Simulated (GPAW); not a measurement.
# H/Al(100): work function by functional and basis, part 2 of 2

Wanted: work functions and dipole of H/Al(100), with the cost of each level.

GPAW 26.7.0; GPAW, PAW setups; slab in vacuum, relaxation (the session's first sound run).

So far, upper work function (eV): step 2 (relaxation, PBE, GPAW) 4.12; step 4 (self-consistent run: xc = "RPBE") 4.03; step 5 (OptPBE vdW: xc = "optPBE-vdW", GPAW, PAW setups, GPAW) 4.25; step 6 (self-consistent run: xc = "revPBE") 4.03; step 7 (self-consistent run: xc = "LDA") 4.31.

## Step 8: Self-consistent run: xc = "vdW-DF2" (continued)

The electrostatic potential energy of an electron (without an applied field's), less the Fermi level, planar mean oscillates, so the rows of the table below give means over windows of 1 Å about each position, cut where the curve ends. Its maxima inside the range that stand out by 2 % of the span (Å: eV): 8.0: -2.04, 10.0: -2.07, 12.0: -2.19. Its minima: 7.0: -13.2, 9.1: -13.5, 11.1: -13.6, 13.1: -13.8.

The electrostatic potential energy of an electron (without an applied field's), less the Fermi level, planar mean by z; means over each step:

| z (Å) | electrostatic potential energy of an electron (without an applied field's), less the Fermi level, planar mean (eV) |
| --- | --- |
| 0 | 4.34 |
| 1 | 4.33 |
| 2 | 4.33 |
| 3 | 4.33 |
| 4 | 4.29 |
| 5 | 3.86 |
| 6 | -0.131 |
| 7 | -10.5 |
| 8 | -3.55 |
| 9 | -10.7 |
| 10 | -3.62 |
| 11 | -10.7 |
| 12 | -3.78 |
| 13 | -10.9 |
| 14 | -2.35 |
| 15 | 3.53 |
| 16 | 4.32 |
| 17 | 4.37 |
| 18 | 4.37 |
| 19 | 4.37 |
| 20 | 4.37 |

The upper face's work function is 4.370 eV, against 4.120 eV in the first plane-wave PBE run at this geometry.

## Step 9: Real-space grid: mode = "fd"

A real-space grid is a second complete basis, so it checks the plane-wave result.

File run.py:

```python
import json
import numpy as np
from ase import Atoms
from gpaw import GPAW

slab = Atoms(
    ['Al', 'Al', 'Al', 'Al', 'H'],
    positions=[
        [1.43189, 1.43189, 7.00000],
        [0.00000, 0.00000, 9.02500],
        [1.43189, 1.43189, 11.04676],
        [-0.00000, 0.00000, 13.05301],
        [1.43189, -0.00000, 14.13996]],
    cell=[[2.86378, 0.0, 0.0], [0.0, 2.86378, 0.0], [0.0, 0.0, 20.58499]],
    pbc=[True, True, False])

slab.calc = GPAW(mode='fd', h=0.18, xc='PBE', kpts={'size': (11, 11, 1), 'gamma': True},
                 occupations={'name': 'fermi-dirac', 'width': 0.1}, nbands='200%',
                 convergence={'density': 1e-05}, maxiter=200,
                 poissonsolver={'dipolelayer': 'xy'},
                 symmetry={'tolerance': 1e-3}, txt='slab.txt')
result = {}
energy = slab.get_potential_energy()
fermi = slab.calc.get_fermi_level()
v = slab.calc.get_electrostatic_potential().mean((0, 1)) - fermi
n = slab.calc.get_pseudo_density().mean((0, 1))
L = slab.cell[2, 2]
z = np.arange(len(v)) * L / len(v)
low, high = slab.positions[:, 2].min(), slab.positions[:, 2].max()
below, above = np.interp([low - 4.8, high + 4.8], z, v)
slopes = [np.interp(x, z, np.gradient(v, z)) for x in (low - 4.8, high + 4.8)]
eps = np.array([[slab.calc.get_eigenvalues(k, s) for k in range(len(slab.calc.get_ibz_k_points()))]
                for s in range(slab.calc.get_number_of_spins())]) - fermi
top, bottom = eps[eps < 0].max(), eps[eps > 0].min()
dipole = slab.get_dipole_moment()[2]
print(f'energy {energy:.4f} eV, Fermi level {fermi:.4f} eV, dipole {dipole:.5f} e A')
print(f'potential 4.8 A off the faces, from the Fermi level: lower {below:.4f} eV, upper {above:.4f} eV')
print(f'slope of the potential there: lower {slopes[0]:.5f}, upper {slopes[1]:.5f} eV/A')
print(f'nearest levels on the mesh: {top:.4f} and {bottom:.4f} eV')
print('magnetic moment', round(slab.get_magnetic_moment(), 3))
result.update(energy=energy, fermi=fermi, dipole=dipole, below=below, above=above, slopes=slopes, edges=[top, bottom],
              z=z.tolist(), v=v.tolist(), n=n.tolist(), positions=slab.positions.tolist(),
              forces=slab.get_forces(apply_constraint=False).tolist(), moments=slab.get_magnetic_moments().tolist())
json.dump(result, open('result.json', 'w'))
```

Started as:

```console
OMP_NUM_THREADS=1 OPENBLAS_NUM_THREADS=1 python run.py
```

It took 1.9 min on 1 thread of Arm Neoverse V2, shared host; peak memory 0.5 GiB.

Numbers from this step:

- dipole along the normal: 0.003753 e·Å
- levels nearest the Fermi level on the mesh: -0.008212, 0.004165 eV from the Fermi level
- upper work function: 4.120 eV
- lower work function: 4.203 eV

The upper face's work function is 4.120 eV, against 4.120 eV in the first plane-wave PBE run at this geometry.

## Step 10: Atomic orbitals: mode = "lcao"

Atom-centred orbitals end a few angstrom from the surface, which tests how much the density's tail matters.

Changes to run.py since step 9:

```diff
@@ -16,4 +16,4 @@
 
-slab.calc = GPAW(mode='fd', h=0.18, xc='PBE', kpts={'size': (11, 11, 1), 'gamma': True},
-                 occupations={'name': 'fermi-dirac', 'width': 0.1}, nbands='200%',
+slab.calc = GPAW(mode='lcao', basis='dzp', h=0.18, xc='PBE', kpts={'size': (11, 11, 1), 'gamma': True},
+                 occupations={'name': 'fermi-dirac', 'width': 0.1}, nbands='120%',
                  convergence={'density': 1e-05}, maxiter=200,
```

The job ended after 9.4 min (1 thread; peak memory 0.29 GiB).

Numbers from this step:

```yaml
dipole_along_the_normal: 0.004507 e·Å
levels_nearest_the_fermi_level_on_the_mesh: -0.01653, 0.006597 eV from the Fermi level
upper_work_function: 4.089 eV
lower_work_function: 4.189 eV
```

The upper face's work function is 4.089 eV, against 4.120 eV in the first plane-wave PBE run at this geometry.

## Step 11: All levels side by side

Times are for 1 thread of Arm Neoverse V2, shared host. Results by setting:

| no. | run | upper work function (eV) | lower work function (eV) | time | memory (GiB) |
| --- | --- | --- | --- | --- | --- |
| 1 | pw | 4.120 | 4.204 | 35 s | 0.22 |
| 2 | RPBE | 4.029 | 4.138 | 36 s | 0.22 |
| 3 | optPBE vdW | 4.249 | 4.314 | 48 s | 0.35 |
| 4 | revPBE | 4.029 | 4.140 | 36 s | 0.22 |
| 5 | LDA | 4.313 | 4.357 | 34 s | 0.22 |
| 6 | vdW DF2 | 4.370 | 4.330 | 67 s | 0.35 |
| 7 | fd | 4.120 | 4.203 | 1.9 min | 0.5 |
| 8 | lcao | 4.089 | 4.189 | 9.4 min | 0.29 |

## Step 12: Side by side

Results and costs are gathered.

This step: comparison of work functions, dipole and cost (GPAW 26.7.0).

Ladder, by row:

| step | code | work function, upper (eV) | work function, lower (eV) | dipole (e Å) | wall time (s) | peak memory (GiB) | threads |
| --- | --- | --- | --- | --- | --- | --- | --- |
| pw | GPAW | 4.12 | 4.204 | 0.003647 | 35.37 | 0.22 | 1 |
| RPBE | GPAW | 4.029 | 4.138 | 0.004791 | 36.35 | 0.22 | 1 |
| optPBE-vdW | GPAW | 4.249 | 4.314 | 0.002788 | 48.22 | 0.35 | 1 |
| revPBE | GPAW | 4.029 | 4.14 | 0.00487 | 36.27 | 0.22 | 1 |
| LDA | GPAW | 4.313 | 4.357 | 0.001869 | 33.99 | 0.22 | 1 |
| vdW-DF2 | GPAW | 4.37 | 4.33 | -0.001969 | 66.62 | 0.35 | 1 |
| fd | GPAW | 4.12 | 4.203 | 0.003753 | 116.7 | 0.5 | 1 |
| lcao | GPAW | 4.089 | 4.189 | 0.004507 | 562.3 | 0.29 | 1 |

## Step 13: What came out

```yaml
work_function_upper_and_lower_face: 4.120 and 4.204 eV
dipole_along_the_normal: 0.00365 e Å
```

With plane waves and PBE the work function is 4.12 eV on the upper face and 4.20 eV on the lower. The two faces differ by 0.084 eV, the step that the slab's dipole makes (e p/(ε0 A) gives 0.080 eV), so the dipole layer is needed. Over the sound runs of the table the upper face's work function spans 4.029 (RPBE) to 4.370 eV (vdW-DF2). The cell of 8.20 Å² holds one H, started on one chosen site; other sites and coverages weren't tried. The in-plane lattice was kept as typed, which isn't the functional's own and leaves some strain; spin-orbit coupling and temperature are left out.

[Logs are printed without paths, hosts, clocks, repeated set-up lines and the standing remarks that a program may print on its own settings, such as how far it seeks lower states.]

[Hosts, paths, dates, database ids (printed as entryN), source tags and the programs' standing remarks are cut or masked in the printed files.]
